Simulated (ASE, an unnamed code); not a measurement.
# A ladder of settings on (112) antiphase boundary in ZnCu (432 atoms)

Aim: see how far forces, energy and pressure of (112) antiphase boundary in ZnCu (432 atoms) move when the settings change, and what each change costs. A setting counts as converged where the r.m.s. difference of forces stays under 1 % of the r.m.s. force.

Main program and level: unnamed code; Kohn-Sham DFT, PBE, PAW (set soft_2), plane waves.

**1. The starting structure**

The cell holds 432 atoms: 216 Cu and 216 Zn. Its edges and angles: a = 12.516 Å, b = 15.329 Å, c = 28.904 Å, α = 90.0°, β = 90.0°, γ = 90.0°. It derives from ZnCu (CsCl-type). CsCl-type ZnCu (a = 2.95 Å); two domains of 2 periods along [112], Cu and Zn exchanged in the upper one; 3 x 3 in-plane cells; not relaxed, displaced by a Gaussian of 0.02 Å. Regions: domain 1, 216 atoms (108 Cu and 108 Zn); domain 2, 216 atoms (108 Zn and 108 Cu).

Limits known from the start: The host structure and its lattice constant were typed by rule, without a check against the phase diagram.

**2. Plane-wave single point**

The first run fixes the reference, at a cutoff of 420 eV.

input.yaml reads:

```yaml
crystal:
  lattice:
    - [12.51579, 0.0, 0.0]
    - [0.0, 15.32865, 0.0]
    - [0.0, 0.0, 28.90398]
  atoms:
    - { symbol: Cu, position: [0.99866, 0.00047, 0.99967] }
    - { symbol: Zn, position: [0.99971, 0.05553, 0.08361] }
    - { symbol: Cu, position: [0.33355, 0.00081, 0.99978] }
    - { symbol: Zn, position: [0.33132, 0.05694, 0.08265] }
    - { symbol: Cu, position: [0.16666, 0.11244, 0.04158] }
    - { symbol: Zn, position: [0.16648, 0.16524, 0.12553] }
    - { symbol: Cu, position: [0.16874, 0.00047, 0.12557] }
    - { symbol: Zn, position: [0.16773, 0.05511, 0.20892] }
    - { symbol: Cu, position: [0.00118, 0.33286, 0.99886] }
    - { symbol: Zn, position: [0.99922, 0.38997, 0.08212] }
    - { symbol: Cu, position: [0.00054, 0.22252, 0.08253] }
    - { symbol: Zn, position: [0.99822, 0.27739, 0.16635] }
    - { symbol: Cu, position: [0.0009, 0.11061, 0.16715] }
    - { symbol: Zn, position: [0.99836, 0.16874, 0.24961] }
    - { symbol: Cu, position: [0.9975, 0.99895, 0.24974] }
    - { symbol: Zn, position: [0.99978, 0.0567, 0.33279] }
    - { symbol: Cu, position: [0.66508, 0.99957, 0.00064] }
    - { symbol: Zn, position: [0.67012, 0.05423, 0.08321] }
    - { symbol: Cu, position: [0.49983, 0.10903, 0.04131] }
    - { symbol: Zn, position: [0.49925, 0.16564, 0.12472] }
    - { symbol: Cu, position: [0.49874, 0.00043, 0.12542] }
    - { symbol: Zn, position: [0.4984, 0.05433, 0.20931] }
    - { symbol: Cu, position: [0.33417, 0.33201, 0.99991] }
    - { symbol: Zn, position: [0.33502, 0.38939, 0.08349] }
    - { symbol: Cu, position: [0.33278, 0.22168, 0.08194] }
    - { symbol: Zn, position: [0.33243, 0.27708, 0.16713] }
    - { symbol: Cu, position: [0.33669, 0.11308, 0.167] }
    - { symbol: Zn, position: [0.33269, 0.16555, 0.25169] }
    - { symbol: Cu, position: [0.3308, 0.99895, 0.2502] }
    - { symbol: Zn, position: [0.33372, 0.05529, 0.33238] }
    - { symbol: Cu, position: [0.17064, 0.44258, 0.04104] }
    - { symbol: Zn, position: [0.16442, 0.49789, 0.12564] }
    [... 394 atom lines left out ...]
    - { symbol: Zn, position: [0.6681, 0.77571, 0.91654] }
    - { symbol: Cu, position: [0.6672, 0.8318, 0.5008] }
    - { symbol: Zn, position: [0.49992, 0.88887, 0.95767] }
    - { symbol: Cu, position: [0.50157, 0.94362, 0.54302] }
    - { symbol: Zn, position: [0.83258, 0.88993, 0.95808] }
    - { symbol: Cu, position: [0.8323, 0.94239, 0.54132] }
kpoints:
  mp_grid: { grid: [2, 1, 1] }
hamiltonian:
  xc: pbe
scf:
  occupations: { method: methfessel_paxton, width: 0.15 }
output:
  forces: true
  stress: true
  populations: intrinsic
  dos:
    method: { smearing: { sigma: 0.1 } }
    de: 0.1
    projected: { site_lists: { Cu: [Cu], Zn: [Zn] } }
  eigenvalues: true
  write_density: true
  write_potential: true
  volumetric_format: npy
  elf: true
```

Run with:

```bash
$ dft run input.yaml --threads 32 --pin off --max-ram 143360MiB --backend cuda --events-out ev --progress --plain --runs-dir out
```

Numbers of over 12 decimals in the logs are rounded to 6 here.

The program printed:

```text
Engine: dft, aarch64-unknown-linux-gnu
Pseudopotentials: kind: paw
Pseudopotential: Cu, paw, valence charge 19, recommended cutoff 420 eV (normal), Cu.paw
Pseudopotential: Zn, paw, valence charge 12, recommended cutoff 420 eV (normal), Zn.paw
[... 5 lines on functional and potentials left out ...]
device memory: the entry about to start is reckoned to put 164.7 GiB on a device that reports 182.5 GiB free
GPU FFT provider: cuFFT
GPU libraries: cuBLAS 13.8.1, cuFFT 12.4.0, cuSOLVER 12.3.2
GPU matrix products: emulated (plane waves: as basis.precision tells), large ones in fixed point in workspaces of 1.00 GiB
Crystal: 432 atoms, lattice volume = 5545.233 Å³
Basis set: ecut = 420 eV, 108339 PW (Γ), exchange–correlation on 180×216×400 points (8 copies of the dense FFT grid, shifted against one another)
Bands: 4018, of which v1, the nominal top of the filled ones, is band 3348 counted from 1 (3347 counted from 0)
Symmetry: 1 space group operations
Space group: P1 (ITA 1), of the structure as read, at distance tolerance 1.8e-4 Å
k-points: 2
[... 5 lines on functional and potentials left out ...]
Initial density: superposition of atomic densities (neutral atoms: chi_scale 0, normalization atom), corrected by the library's trained network
Initial wavefunctions: pseudopotential atomic-orbital guess
GPU buffer pool allocated for 1944000 grid points (all kernels)
GPU transforms: local potential and band sums: pruned to the plane-wave sphere, on 90×108×200
Functional: x = pbe(κ = 0.804, μ = 0.219515), c = pbe(β = 0.066725)
SCF iter   1: F=—  HF=-2147987.854000 eV  |F-HF|=—  |Δ(HF+E_count)|=         —  Δρ=2.88e-3  dr2=5.02e-1  ethr=1.77e-3  ⟨swp⟩=5.0  Hψ=29866  notcnv=0  defer=131
preconditioner: auto → Resta (q_TF=auto, 2.815 Å⁻¹)  ε∞=12.2  [insulator: Δε(μ)=0.103 eV  Ē_g=10.512 eV  σ=0.150 eV  W_gap=0.54  n_scr=2082 (ndim 8)  ℏωp=35.1 eV  f_vac=0.000  D(μ)=100.82/eV (n_scr^D=570)  ε∞_Penn≈12.2]
SCF iter   2: F=—  HF=-2147987.819780 eV  |F-HF|=—  |Δ(HF+E_count)|=   3.42e-2  S|Δr|=    0.00e0  Δρ=7.42e-4  dr2=5.93e-2  ethr=7.50e-6  ⟨swp⟩=2.0  Hψ=15831  notcnv=0  defer=133
SCF iter   3: F=—  HF=-2147987.859971 eV  |F-HF|=—  |Δ(HF+E_count)|=   4.02e-2  S|Δr|=    0.00e0  Δρ=5.85e-4  dr2=1.90e-2  ethr=8.85e-7  ⟨swp⟩=2.0  Hψ=9202  notcnv=0  defer=133
SCF iter   4: F=—  HF=-2147987.900535 eV  |F-HF|=—  |Δ(HF+E_count)|=   4.06e-2  S|Δr|=    0.00e0  Δρ=1.11e-4  dr2=7.47e-4  ethr=2.84e-7  ⟨swp⟩=2.0  Hψ=9333  notcnv=0  defer=133
SCF iter   5: F=—  HF=-2147987.880123 eV  |F-HF|=—  |Δ(HF+E_count)|=   2.04e-2  S|Δr|=    0.00e0  Δρ=7.70e-5  dr2=2.91e-4  ethr=1.12e-8  ⟨swp⟩=2.0  Hψ=13418  notcnv=0  defer=133
SCF iter   6: F=—  HF=-2147987.880059 eV  |F-HF|=—  |Δ(HF+E_count)|=   6.44e-5  S|Δr|=    0.00e0  Δρ=3.67e-5  dr2=1.42e-4  ethr=4.35e-9  ⟨swp⟩=2.0  Hψ=13518  notcnv=0  defer=133
SCF iter   7: F=—  HF=-2147987.880048 eV  |F-HF|=—  |Δ(HF+E_count)|=   1.05e-5  S|Δr|=    0.00e0  Δρ=1.68e-5  dr2=2.87e-5  ethr=2.12e-9  ⟨swp⟩=2.0  Hψ=9264  notcnv=0  defer=133
SCF iter   8: F=—  HF=-2147987.880754 eV  |F-HF|=—  |Δ(HF+E_count)|=   7.06e-4  S|Δr|=    0.00e0  Δρ=4.75e-6  dr2=1.12e-6  ethr=4.29e-10  ⟨swp⟩=2.5  Hψ=13499  notcnv=0  defer=133
SCF iter   9: F=—  HF=-2147987.880754 eV  |F-HF|=—  |Δ(HF+E_count)|=   8.99e-8  S|Δr|=    0.00e0  Δρ=2.41e-6  dr2=3.60e-7  ethr=1.68e-11  ⟨swp⟩=2.0  Hψ=11772  notcnv=0  defer=133
SCF iter  10: F=-2147987.880754 eV  HF=-2147987.880754 eV  |F-HF|=6.75e-8  |Δ(HF+E_count)|=   3.63e-8  S|Δr|=    0.00e0  Δρ=9.27e-7  dr2=5.63e-8  ethr=1.49e-12  ⟨swp⟩=16.0  Hψ=74561  notcnv=0
SCF 1 converged in 10 iterations: F = -2147987.880754 eV  dr2 = 5.63e-8
  greatest PAW one-centre occupation: 1.000 electrons in one spin orbital (limit 2), on the Cu atom at site 74 (counted from 0), in its partial waves of l = 0
SCF converged after 10 iterations
Stability not checked: this state was not tested for a lower state beside it, because cold or Methfessel-Paxton smearing, or corrected tetrahedra, fill the levels in a way that the test cannot read (fill_not_monotonic; see scf.lower_state_search)
Free energy (F): -2147987.880754 eV
Harris-Foulkes:  -2147987.880754 eV  (|F-HF|=6.75e-8)
Internal energy: -2147987.875126 eV  (E = F + TS)
E sigma→0 (E₀):  -2147987.879347 eV
Entropy (-TS):   -0.005628 eV (-0.013 meV/atom)
Fermi energy:    14.481775 eV
Step filling:    the computed levels leave a gap of 0.0055 eV = 0.0 smearing widths at the electron count; against every level under it full and every level over it empty, smearing changes F+E_penalty+E_count by +59.969 meV and its σ→0 estimate by +61.376 meV
--- Per-component energies (eV) ---
  E_band       = -69156.281485
  E_kinetic    = 93210.999045
  E_local      = -1256537.399572  (includes V_loc(G=0)·N_el)
  E_nonlocal   = 216274.113706
  E_hartree    = 548455.173699
  E_xc         = -49182.321344
  E_vxc        = -36460.010742  (∫ρ·V_xc dr)
  E_paw        = -753518.718544  (= ΣΔE_a)
  E_vpaw       = -182554.396402  (= ΣTr[D̂ρ^β])
  E_aug_tail   = -0.003581  (compensation charges beyond the density's cutoff)
  E_ewald      = -946689.718534
  E_smearing   = -0.005628  (= −TS)
  E_closure    = -0.000000  (closes the sum)
  Σ components = -2147987.880754   (vs F -2147987.880754, Δ=0.00e0)
--- Forces (eV/Å), atoms counted from 1 ---
[... 432 lines of forces left out ...]
  max |Σ_I F_I| component: 1.21e-5 eV/Å
--- Stress (GPa, compression-positive) ---
        1.949744      -0.003801      -0.002967
       -0.003801       1.734210       0.675352
       -0.002967       0.675352       1.352060
  P = ⅓ Tr σ = 1.6787 GPa (16.787 kbar)
--- Band table (eV) ---
[... left out ...]
--- intrinsic populations: 432 sites ---
  site symbol       q [e]
[... 432 lines, one an atom, left out ...]
  spilling = 0.000718 (of n_electrons = 6696.000000)
```

Run time: 31 s. Hardware: 1 × NVIDIA GB200 with 32 threads of Arm Neoverse V2, shared host; peak memory 15 GiB; 1.8 min of CPU time.

That memory is the host's; the program planned up to 165 GiB on the GPU. Forces of this run were stored rounded, and per-atom blocks of the log weren't kept.

Numbers from this run:

```
free energy                             : -2147987.8808 eV
free energy per atom                    : -4972.1942 eV/atom
SCF cycles                              : 10
pressure                                : 1.679 GPa
r.m.s. force component                  : 0.1496 eV/Å
longest force                           : 0.7615 eV/Å
Fermi energy                            : 14.48 eV
levels partly filled by over 2 per cent : 27
spilling of the projection              : 0.000718
```

The r.m.s. force component of 0.15 eV/Å and the pressure of 1.7 GPa set the scale for the differences below.

**3. Functional revPBE**

This functional strengthens the gradient correction of exchange, which tends to weaken binding against PBE.

This step: Kohn-Sham DFT, revPBE, PAW (set soft_2), plane waves (unnamed code).

input.yaml, the sections that differ from step 2:

```yaml
hamiltonian:
  xc: revpbe
output:
  forces: true
  stress: true
  populations: intrinsic
  dos:
    method: { smearing: { sigma: 0.08 } }
    de: 0.1
    projected: { site_lists: { Cu: [Cu], Zn: [Zn] } }
  eigenvalues: true
# crystal, kpoints, scf: as in step 2
```

The program printed:

```text
[...]
GPU FFT provider: cuFFT
GPU libraries: cuBLAS 13.8.1, cuFFT 12.4.0, cuSOLVER 12.3.2
[...]
Crystal: 432 atoms, lattice volume = 5545.233 Å³
Basis set: ecut = 420 eV, 108339 PW (Γ), exchange–correlation on 180×216×400 points (8 copies of the dense FFT grid, shifted against one another)
Bands: 4018, of which v1, the nominal top of the filled ones, is band 3348 counted from 1 (3347 counted from 0)
Symmetry: 1 space group operations
[...]
k-points: 2
[...]
GPU buffer pool allocated for 1944000 grid points (all kernels)
[...]
SCF iter   1: F=—  HF=-2149615.320725 eV  |F-HF|=—  |Δ(HF+E_count)|=         —  Δρ=7.40e-3  dr2=1.92e0  ethr=1.77e-3
[...]
SCF iter  10: F=—  HF=-2149615.018700 eV  |F-HF|=—  |Δ(HF+E_count)|=   3.38e-7  S|Δr|=    0.00e0  Δρ=2.15e-6  dr2=4.47e-7  ethr=3.97e-11
SCF iter  11: F=-2149615.018700 eV  HF=-2149615.018700 eV  |F-HF|=6.89e-8  |Δ(HF+E_count)|=   3.26e-8  S|Δr|=    0.00e0  Δρ=1.07e-6  dr2=6.23e-8  ethr=1.49e-12
SCF 1 converged in 11 iterations: F = -2149615.018700 eV  dr2 = 6.23e-8
[...]
SCF converged after 11 iterations
[...]
Free energy (F): -2149615.018700 eV
[...]
Internal energy: -2149615.026342 eV  (E = F + TS)
E sigma→0 (E₀):  -2149615.020610 eV
Entropy (-TS):   0.007642 eV (0.018 meV/atom)
Fermi energy:    14.588234 eV
[...]
Σ components = -2149615.018700   (vs F -2149615.018700, Δ=0.00e0)
--- Forces (eV/Å), atoms counted from 1 ---
[... 432 lines of forces left out ...]
  max |Σ_I F_I| component: 3.20e-6 eV/Å
--- Stress (GPa, compression-positive) ---
        5.023995      -0.003729      -0.002963
       -0.003729       4.801646       0.673881
       -0.002963       0.673881       4.452416
  P = ⅓ Tr σ = 4.7594 GPa (47.594 kbar)
--- Band table (eV) ---
[... left out ...]
--- intrinsic populations: 432 sites ---
  site symbol       q [e]
[... 432 lines, one an atom, left out ...]
  spilling = 0.000700 (of n_electrons = 6696.000000)
```

Run time: 29 s. Hardware: 1 × NVIDIA GB200 with 32 threads; peak memory 15 GiB; 1.7 min of CPU time.

That memory is the host's; the program planned up to 165 GiB on the GPU.

Forces differ from the reference by 6.1 meV/Å r.m.s., 4.1 % of their size; the pressure by +3.1 GPa.

**4. Support functions low**

The cell is solved in localised support functions. The level low gives here a grid of 60×72×144 points and a radius of 3.63 Å.

This step: Kohn-Sham DFT, PBE, PAW (set soft_2), localised support functions (low) (unnamed code).

input.yaml, the sections that differ from step 3:

```yaml
hamiltonian:
  xc: pbe
scf:
  occupations: { method: methfessel_paxton, width: 0.15 }
  eigensolver: { kind: { support_functions: { accuracy: low } } }
  mixing: { beta: 0.2 }
  max_iter: 150
output:
  forces: true
  stress: true
  eigenvalues: true
# crystal, kpoints: as in step 3
```

The program printed:

```text
Warning: scf.eigensolver.kind.support_functions: disabling space-group detection — the functions' gradient is summed over unrotated k-points, so no spatial operation reduces the k-mesh or symmetrises the density; time reversal is kept, so that k and −k are solved as one point where they differ and the mesh holds both, and exact exchange and, on two spinor components, a DFT+U term hold to it where the run has them: [...]
settings of this run that can trade accuracy for cost: scf.eigensolver.kind.support_functions; scf.eigensolver.kind.support_functions.accuracy: low [...]
[...]
GPU FFT provider: cuFFT
GPU libraries: cuBLAS 13.8.1, cuFFT 12.4.0, cuSOLVER 12.3.2
[...]
Crystal: 432 atoms, lattice volume = 5545.233 Å³
Basis set: ecut = 420 eV, 108339 PW (Γ), exchange–correlation on 180×216×400 points (8 copies of the dense FFT grid, shifted against one another)
Bands: 4018, of which v1, the nominal top of the filled ones, is band 3348 counted from 1 (3347 counted from 0)
Symmetry: 1 space group operations
k-points: 2
[...]
GPU buffer pool allocated for 1944000 grid points (all kernels)
Eigensolver: Support functions (low, 60×72×144 points, laid for a spacing of at most 0.228497 Å, radius 3.632366 Å, 2 species' potentials softened for the grid, 1 wholly corrected for its errors in the mean over positions, 2 with the egg-box correction, energy correction by stochastic trace)
[...]
SCF iter   1: F=—  HF=-2147719.618103 eV  |F-HF|=—  |Δ(HF+E_count)|=         —  Δρ=2.01e-1  dr2=1.43e3  ethr=1.00e-1
[...]
SCF iter  21: F=—  HF=-2147988.736257 eV  |F-HF|=—  |Δ(HF+E_count)|=   1.02e-2  S|Δr|=    0.00e0  Δρ=1.43e-5  dr2=4.65e-6  ethr=9.52e-10
SCF iter  22: F=-2147988.745671 eV  HF=-2147988.745677 eV  |F-HF|=6.09e-6  |Δ(HF+E_count)|=   9.42e-3  S|Δr|=    0.00e0  Δρ=6.81e-6  dr2=2.07e-6  ethr=6.95e-11
SCF 1 converged in 22 iterations: F = -2147989.222905 eV  dr2 = 2.07e-6
[...]
SCF converged after 22 iterations
[...]
Free energy (F): -2147989.222905 eV
[...]
Internal energy: -2147989.218561 eV  (E = F + TS)
E sigma→0 (E₀):  -2147989.221819 eV
Entropy (-TS):   -0.004344 eV (-0.010 meV/atom)
Fermi energy:    14.479133 eV
[...]
Σ components = -2147989.222905   (vs F -2147989.222905, Δ=0.00e0)
--- Forces (eV/Å), atoms counted from 1 ---
[... 432 lines of forces left out ...]
  max |Σ_I F_I| component: 4.10e-2 eV/Å
--- Stress (GPa, compression-positive) ---
        1.951439      -0.004273      -0.002417
       -0.004273       1.722138       0.674548
       -0.002417       0.674552       1.345237
  P = ⅓ Tr σ = 1.6729 GPa (16.729 kbar)
--- Band table (eV) ---
[... left out ...]
```

The job ended after 41 s (1 × NVIDIA GB200 with 32 threads; peak memory 2.1 GiB; 63 s of CPU time).

That memory is the host's; the program planned up to 24.7 GiB on the GPU.

The program notes that the band table was not solved further than the SCF left it and it switched symmetry off.

Keys that differ from the reference: support_functions.accuracy = "low", scf.max_iter = 150 and scf.mixing.beta = 0.2.

Forces differ from the reference by 0.80 meV/Å r.m.s., 0.54 % of their size, within a tolerance of 1 %; the energy by -3.1 meV/atom.

**5. Γ point alone**

Γ alone is the cheapest sampling; it is sound only if the cell is large enough.

This step: Kohn-Sham DFT, PBE, PAW (set soft_2), plane waves (unnamed code).

input.yaml, the sections that differ from step 4:

```yaml
kpoints:
  mp_grid: { grid: [1, 1, 1] }
scf:
  occupations: { method: methfessel_paxton, width: 0.15 }
output:
  forces: true
  stress: true
  populations: true
  dos:
    method: { smearing: { sigma: 0.15 } }
    de: 0.1
    projected: { site_lists: { Cu: [Cu], Zn: [Zn] } }
  eigenvalues: true
# crystal, hamiltonian: as in step 4
```

The program printed:

```text
[...]
GPU FFT provider: cuFFT
GPU libraries: cuBLAS 13.8.1, cuFFT 12.4.0, cuSOLVER 12.3.2
[...]
Crystal: 432 atoms, lattice volume = 5545.233 Å³
Basis set: ecut = 420 eV, 108339 PW (Γ), exchange–correlation on 180×216×400 points (8 copies of the dense FFT grid, shifted against one another)
Bands: 4018, of which v1, the nominal top of the filled ones, is band 3348 counted from 1 (3347 counted from 0)
Symmetry: 1 space group operations
[...]
k-points: 1
[...]
GPU buffer pool allocated for 1944000 grid points (all kernels)
[...]
SCF iter   1: F=—  HF=-2147990.598492 eV  |F-HF|=—  |Δ(HF+E_count)|=         —  Δρ=3.78e-3  dr2=7.28e-1  ethr=1.77e-3
[...]
SCF iter  10: F=-2147990.584770 eV  HF=-2147990.584770 eV  |F-HF|=1.11e-7  |Δ(HF+E_count)|=   2.10e-8  S|Δr|=    0.00e0  Δρ=1.40e-6  dr2=7.72e-8  ethr=1.49e-12
SCF 1 converged in 10 iterations: F = -2147990.584770 eV  dr2 = 7.72e-8
[...]
SCF converged after 10 iterations
[...]
Free energy (F): -2147990.584770 eV
[...]
Internal energy: -2147990.560570 eV  (E = F + TS)
E sigma→0 (E₀):  -2147990.578720 eV
Entropy (-TS):   -0.024199 eV (-0.056 meV/atom)
Fermi energy:    14.338964 eV
[...]
--- Forces (eV/Å), atoms counted from 1 ---
[... 432 lines of forces left out ...]
  max |Σ_I F_I| component: 1.90e-5 eV/Å
--- Stress (GPa, compression-positive) ---
        1.681780      -0.002424      -0.003353
       -0.002424       2.062261       1.045521
       -0.003353       1.045521       1.572090
  P = ⅓ Tr σ = 1.7720 GPa (17.720 kbar)
--- Band table (eV) ---
[... left out ...]
--- Löwdin populations: 432 sites ---
  site symbol       q [e]
[... 432 lines, one an atom, left out ...]
  spilling = 0.022587 (of n_electrons = 6696.000000)
```

Elapsed: 14 s, on 1 × NVIDIA GB200 with 32 threads; peak memory 4.8 GiB.

That memory is the host's; the program planned up to 44.9 GiB on the GPU.

Forces differ from the reference by 13 meV/Å r.m.s., 8.5 % of their size, far over a tolerance of 1 %; the energy by -6.3 meV/atom and the pressure by +0.093 GPa. The setting is coarser than the default on purpose.

**6. Cost against change**

Differences are against the plane-wave reference (Kohn-Sham DFT, PBE, PAW (set soft_2), plane waves), whose r.m.s. force component is 0.150 eV/Å. Energies are set beside the reference only for runs with its functional, potentials and electron count. Times are for 1 × NVIDIA GB200 with 32 threads of Arm Neoverse V2, shared host. The reference's time includes the DOS, ELF and grids, which some other runs skip.

```csv
run,"Δ force, r.m.s. (meV/Å)",share of r.m.s. force (%),Δ energy (meV/atom),Δ pressure (GPa),cycles,time,host memory (GiB),planned on the GPU (GiB)
reference,-,-,-,-,10,31 s,15,165
functional revPBE,6.10,4.07,-,3.08,11,29 s,15,165
support functions low,0.802,0.536,-3.11,-0.0057,22,41 s,2.1,25
Γ point alone,12.7,8.51,-6.26,0.0934,10,14 s,4.8,45
```

[end of part 1 of 2]

[Logs are printed without paths, hosts, clocks, repeated set-up lines and the standing remarks that a program may print on its own settings, such as how far it seeks lower states.]

[Hosts, paths, dates, database ids (printed as entryN), source tags and the programs' standing remarks are cut or masked in the printed files.]
